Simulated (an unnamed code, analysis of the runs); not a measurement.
# Scatterers in a linear In chain, part 3 of 3

Which defect blocks the current most, and in which spin?

unnamed code; DFT LDA, plane waves, PAW; relaxation of a chain's period (the session's first sound run).

So far, conductance of the junction (G₀): step 5 (transmission between the leads, 12 atoms, defect one In replaced by C) 1.73; step 8 (transmission, 14 atoms, defect HH set into the chain) 1.10.

## (11) Transmission, 13 atoms, defect Li placed at the side, bridge site

This step: DFT LDA, plane waves, PAW; transmission of a junction in a chain (unnamed code).

The input, input.yaml:

```yaml
crystal:
  lattice:
    - [7.5, 0.0, 0.0]
    - [0.0, 7.5, 0.0]
    - [0.0, 0.0, 32.201661297]
  atoms:
    - { symbol: In, position: [0.5, 0.5, 0.0] }
    - { symbol: In, position: [0.5, 0.5, 0.083333333] }
    - { symbol: In, position: [0.5, 0.5, 0.166666667] }
    - { symbol: In, position: [0.5, 0.5, 0.25] }
    - { symbol: In, position: [0.5, 0.6377400111, 0.3344992015] }
    - { symbol: In, position: [0.5, 0.5126522093, 0.4207223834] }
    - { symbol: In, position: [0.5, 0.3837715509, 0.5015156332] }
    - { symbol: In, position: [0.5, 0.5258817354, 0.5817684471] }
    - { symbol: In, position: [0.5, 0.3801269497, 0.6651060116] }
    - { symbol: In, position: [0.5, 0.5, 0.75] }
    - { symbol: In, position: [0.5, 0.5, 0.833333333] }
    - { symbol: In, position: [0.5, 0.5, 0.916666667] }
    - { symbol: Li, position: [0.5, 0.7536162275, 0.502242823] }
kpoints:
  mp_grid: { grid: [1, 1, 4] }
scf:
  occupations: { method: fermi_dirac, width: 0.05 }
hamiltonian:
  xc: lda
output:
  transmission:
    e_range: [-2, 2]
    de: 0.035
    kmesh: [1, 1]
    reduced_basis: true
    leads: [[11, 0]]
  dos: { projected: true, e_range: [-4, 3] }
  write_potential: true
  write_density: true
  volumetric_format: npy
```

Run with:

```bash
> dft run input.yaml --threads 4 --pin off --max-ram 8192MiB --backend cpu --events-out ev --progress --plain --runs-dir out
```

It took 56 s on 4 threads of Arm Neoverse V1, shared host; peak memory 2.2 GiB; 3.4 min of CPU time.

This step gave:

```yaml
energy_at_zero_smearing: -65668.9909 eV
transmission_at_the_energy_nearest_the_fermi_level_one_spin: 1.397
step_of_the_lead_s_hamiltonian: 17 meV
conductance_of_the_junction: 1.413 G₀
```

Table of transmission, one spin by energy, zero at the Fermi level:

energy (eV), transmission, one spin and a bar:
```
    -2.00       0.35 #####
    -1.90       0.30 ####
    -1.79       0.26 ####
    -1.69       0.23 ###
    -1.58       0.22 ###
    -1.48       0.20 ###
    -1.37       0.19 ###
    -1.23       0.00 
    -1.12       0.00 
    -1.02       0.00 
    -0.92       0.00 
    -0.81       0.01 
    -0.70       0.01 
    -0.60       0.00 
    -0.49       0.12 ##
    -0.39       0.75 ##########
    -0.35       0.76 ##########
    -0.28       0.26 ###
    -0.18       1.52 #####################
    -0.14       1.60 ######################
    -0.07       1.48 ####################
    -0.01       1.40 ###################
     0.07       1.40 ###################
     0.17       1.53 #####################
     0.28       1.75 ########################
     0.38       1.96 ###########################
     0.48       2.07 ############################
     0.59       2.10 #############################
     0.69       2.11 #############################
     0.80       2.14 #############################
     0.91       2.19 ##############################
     0.94       2.19 ##############################
     1.01       2.05 ############################
     1.11       1.65 #######################
     1.22       1.80 #########################
     1.36       2.00 ###########################
     1.47       2.10 #############################
     1.57       2.16 ##############################
     1.68       2.19 ##############################
     1.78       2.19 ##############################
     1.89       2.17 ##############################
     1.99       2.14 #############################
```

Open channels of the lead, one spin against energy, zero at the Fermi level:

energy (eV), open channels of the lead, one spin and a bar:
```
   -2.000       1.00 ##########
   -1.790       1.00 ##########
   -1.615       1.00 ##########
   -1.405       1.00 ##########
   -1.195       0.00 
   -0.985       0.00 
   -0.810       1.00 ##########
   -0.600       1.00 ##########
   -0.390       1.00 ##########
   -0.215       3.00 ##############################
   -0.005       3.00 ##############################
    0.205       3.00 ##############################
    0.415       3.00 ##############################
    0.590       3.00 ##############################
    0.800       3.00 ##############################
    1.010       3.00 ##############################
    1.185       3.00 ##############################
    1.395       3.00 ##############################
    1.605       3.00 ##############################
    1.815       3.00 ##############################
```

Projected DOS an atom over height of the atomic layer and energy from the Fermi level. Layers: In In In In In In LiIn In In In In In (hydrogen named only where alone); broadened by a Gaussian of 0.15 eV, since few k-points sample the long cell.

Ten even steps from '_' (0.05 states/eV) to '@' (2.18 states/eV), each cell a mean:
```
::==::==++------++==::==
::==::======##--++----==
====--======++++**--====
++--==++++++::**++====--
**--==++++**..**++++====
****%%**++**::**==##%%**
@@@@@@##**%%==##**##@@@@
++++++++++##==++==++++++
______....::::......____
______....__..::....____
______....____......____
________________________
______....____......____
______....____......____
________________________
______________..________
________....__....______
______________..________
..____..________________
....__..__..__..__..__..
________________________
________..____....______
```
Columns: height of the atomic layer (Å) from 0 to 29.5; rows upwards: energy from the Fermi level (eV) from -3.98 to 1.47.

The conductance is 1.41 G₀, with 3 channels a spin open in the lead. The lead's Hamiltonian steps by 17.0 meV, which the program lets pass, though it counts in the error estimate.

## (12) Landauer integrals, 13 atoms

This step: Landauer integrals over the computed T(E), interpolated linearly between its energies (analysis of the runs above).

This step gave:

- conductance at 300 K, interpolated from T(E): 1.414 G₀
- thermopower at 300 K: 2.056 μV/K
- Lorenz number over L0: 1.028

T(E) held rigid; rough near sharp steps of T(E). Table of conductance at 300 K by shift of the leads' level:

shift of the leads' level (eV), log10 conductance at 300 K (G₀) and a bar from the least value:
```
    -1.65       -0.6 #################
    -1.50       -0.7 #################
    -1.40       -0.7 ################
    -1.25       -1.8 ###
    -0.65       -2.0 
    -0.50       -0.7 ################
    -0.40       -0.2 #######################
    -0.25       -0.1 ########################
    -0.10        0.2 ############################
     0.00        0.2 ############################
     0.15        0.2 ############################
     0.30        0.3 #############################
     0.45        0.3 ##############################
     0.55        0.3 ##############################
     0.70        0.3 ##############################
     0.85        0.3 ##############################
     0.95        0.3 ##############################
     1.10        0.2 #############################
     1.25        0.3 #############################
     1.40        0.3 ##############################
     1.50        0.3 ##############################
     1.65        0.3 ##############################
```

T(E) held rigid; rough near sharp steps of T(E). Thermopower at 300 K against shift of the leads' level:

```tsv
shift of the leads' level (eV)	thermopower at 300 K (μV/K)
-1.65	6.23
-1.50	4.77
-1.40	21.2
-1.25	260
-0.65	-22.3
-0.50	-148
-0.40	-27.1
-0.25	-61.9
-0.10	1.24
0.00	2.06
0.15	-7.31
0.30	-8.17
0.45	-3.39
0.55	-0.963
0.70	-0.633
0.85	-1.10
0.95	4.53
1.10	6.42
1.25	-5.95
1.40	-3.62
1.50	-2.32
1.65	-0.708
```

The two levels move by half the bias each and T(E) is held rigid. The current from the zero-bias T(E) by bias:

```tsv
bias (V)	current from the zero-bias T(E) (μA)
0.000	0
0.100	11.0
0.200	22.3
0.300	33.8
0.400	45.1
0.500	55.4
0.600	64.8
0.700	74.3
0.800	84.3
0.900	94.1
1.000	103
1.100	112
1.200	120
1.300	128
1.400	136
1.500	145
1.600	153
1.700	161
1.800	170
1.900	178
2.000	186
```

The thermopower is 2.06 μV/K. The Lorenz ratio is 1.03, where the Wiedemann-Franz law gives 1. Moving the level by up to 0.1 eV either way gives -4.9 to 4.4 μV/K.

## (13) A repeat with changed settings: output.transmission.temperature = 150.0

This step: DFT LDA, plane waves, PAW; transmission of a junction in a chain; changed: output.transmission.temperature = 150.0 (unnamed code).

System of this step: linear In chain, one In replaced by C. The cell holds 12 atoms: 11 In and 1 C. Cell: a = 7.500 Å, b = 7.500 Å, c = 31.014 Å, α = 90.0°, β = 90.0°, γ = 90.0°. Regions: held atoms, 7 atoms (7 In); free atoms, 5 atoms (4 In and 1 C). Vacuum lies along a and b. The structure's axis is c.

The atoms of the transmission run (one In replaced by C) are kept and the input is varied, to see whether the result depends on it. The ELF is not written this time.

The input, input.yaml:

```yaml
crystal:
  lattice:
    - [7.5, 0.0, 0.0]
    - [0.0, 7.5, 0.0]
    - [0.0, 0.0, 31.013661297]
  atoms:
    - { symbol: In, position: [0.5, 0.5, 0.0] }
    - { symbol: In, position: [0.5, 0.5, 0.086525475] }
    - { symbol: In, position: [0.5, 0.5, 0.17305095] }
    - { symbol: In, position: [0.5, 0.5, 0.259576425] }
    - { symbol: In, position: [0.5, 0.5, 0.3489777783] }
    - { symbol: In, position: [0.5, 0.5, 0.4369817206] }
    - { symbol: C, position: [0.5, 0.5, 0.5] }
    - { symbol: In, position: [0.5, 0.5, 0.5630182794] }
    - { symbol: In, position: [0.5, 0.5, 0.6510222217] }
    - { symbol: In, position: [0.5, 0.5, 0.740423575] }
    - { symbol: In, position: [0.5, 0.5, 0.82694905] }
    - { symbol: In, position: [0.5, 0.5, 0.913474525] }
kpoints:
  mp_grid: { grid: [1, 1, 4] }
scf:
  occupations: { method: fermi_dirac, width: 0.05 }
hamiltonian:
  xc: lda
output:
  transmission:
    e_range: [-2, 2]
    de: 0.035
    kmesh: [1, 1]
    reduced_basis: true
    leads: [[11, 0]]
    temperature: 150.0
  dos: { projected: true, e_range: [-4, 3] }
  write_potential: true
  write_density: true
  volumetric_format: npy
```

Run time: 49 s. Hardware: 4 threads; peak memory 2.6 GiB.

Numbers from this step:

```
energy at zero smearing                                      : -60250.2840 eV
transmission at the energy nearest the Fermi level, one spin : 1.761
step of the lead's Hamiltonian                               : 37.4 meV
```

Table of transmission, one spin by energy, zero at the Fermi level:

```tsv
energy (eV)	transmission, one spin
-2.00	0.809
-1.90	0.810
-1.79	0.808
-1.69	0.801
-1.58	0.784
-1.48	0.739
-1.37	0.514
-1.23	0
-1.12	0
-1.02	0
-0.92	0
-0.81	0.674
-0.70	0.783
-0.60	0.797
-0.49	0.793
-0.39	0.784
-0.28	0.786
-0.18	1.09
-0.07	1.63
-0.01	1.76
0.07	1.73
0.17	1.60
0.28	1.50
0.38	1.45
0.48	1.44
0.59	1.45
0.69	1.46
0.80	1.46
0.91	1.45
1.01	1.44
1.11	1.42
1.22	1.40
1.36	1.38
1.47	1.37
1.57	1.37
1.68	1.38
1.78	1.40
1.89	1.43
1.99	1.47
```

Open channels of the lead, one spin against energy, zero at the Fermi level:

energy (eV), open channels of the lead, one spin and a bar:
```
   -2.000       1.00 ##########
   -1.790       1.00 ##########
   -1.615       1.00 ##########
   -1.405       1.00 ##########
   -1.195       0.00 
   -0.985       0.00 
   -0.810       1.00 ##########
   -0.600       1.00 ##########
   -0.390       1.00 ##########
   -0.215       3.00 ##############################
   -0.005       3.00 ##############################
    0.205       3.00 ##############################
    0.415       3.00 ##############################
    0.590       3.00 ##############################
    0.800       3.00 ##############################
    1.010       3.00 ##############################
    1.185       3.00 ##############################
    1.395       3.00 ##############################
    1.605       3.00 ##############################
    1.815       3.00 ##############################
```

It took 49 s against 44 s for the run it varies; the program gives no conductance for this window, step and temperature, so that result is lost.

The transmission at the energy nearest the Fermi level, one spin, channels at the energy nearest the Fermi level, one spin and step of the lead's Hamiltonian stay within 0.2 % plus 0.001 of the run it varies.

## (14) Summary of results

```yaml
conductance_of_the_perfect_wire: 3.00 G₀
conductance_one_in_replaced_by_c: 1.73 G₀
thermopower_one_in_replaced_by_c: -2.92 μV/K
conductance_hh_set_into_the_chain: 1.10 G₀
thermopower_hh_set_into_the_chain: 1.29 μV/K
conductance_li_placed_at_the_side_bridge_site: 1.41 G₀
thermopower_li_placed_at_the_side_bridge_site: 2.06 μV/K
```

What this shows: The lowest conductance comes with HH set into the chain (1.10 G₀) and the highest with one In replaced by C (1.73 G₀). With one In replaced by C, 58 % of the conductance of that run's own lead (3.00 G₀) is left. With HH set into the chain, 37 % of the conductance of that run's own lead (3.00 G₀) is left. With Li placed at the side, bridge site, 47 % of the conductance of that run's own lead (3.00 G₀) is left. Transport is coherent and elastic here: the atoms are frozen, so scattering by vibrations plays no part. With Li placed at the side, bridge site several atoms of the wire itself moved far in the relaxation, so the changed stretch between the held leads may scatter as well as the defect. Adsorbates are named by the site where they were placed; the distances after each relaxation show where they ended. The free region is short: held atoms still bear up to 1.0 eV/Å after a relaxation, and in that cell it isn't centred on the defect. In 3 runs the program finds the step of the lead's Hamiltonian too large, so longer leads may change the transmission. The box is narrow for bonds this long, so the chain feels its sideways images. The adsorbed Li moved by 1.3 Å in the relaxation, so the site named is where it was put. A cell with an odd number of electrons ran without spin; a level of the scatterer near the Fermi level could split if spin were allowed. The program marked the mesh across the current as unconverged: one point across may be too few, as where atoms come near their images or a face has no vacuum. The lead's cell of one atom keeps the chain straight and evenly spaced; a zigzag or dimerised form may lie lower.

[Logs are printed without paths, hosts, clocks, repeated set-up lines and the standing remarks that a program may print on its own settings, such as how far it seeks lower states.]

[Hosts, paths, dates, database ids (printed as entryN), source tags and the programs' standing remarks are cut or masked in the printed files.]
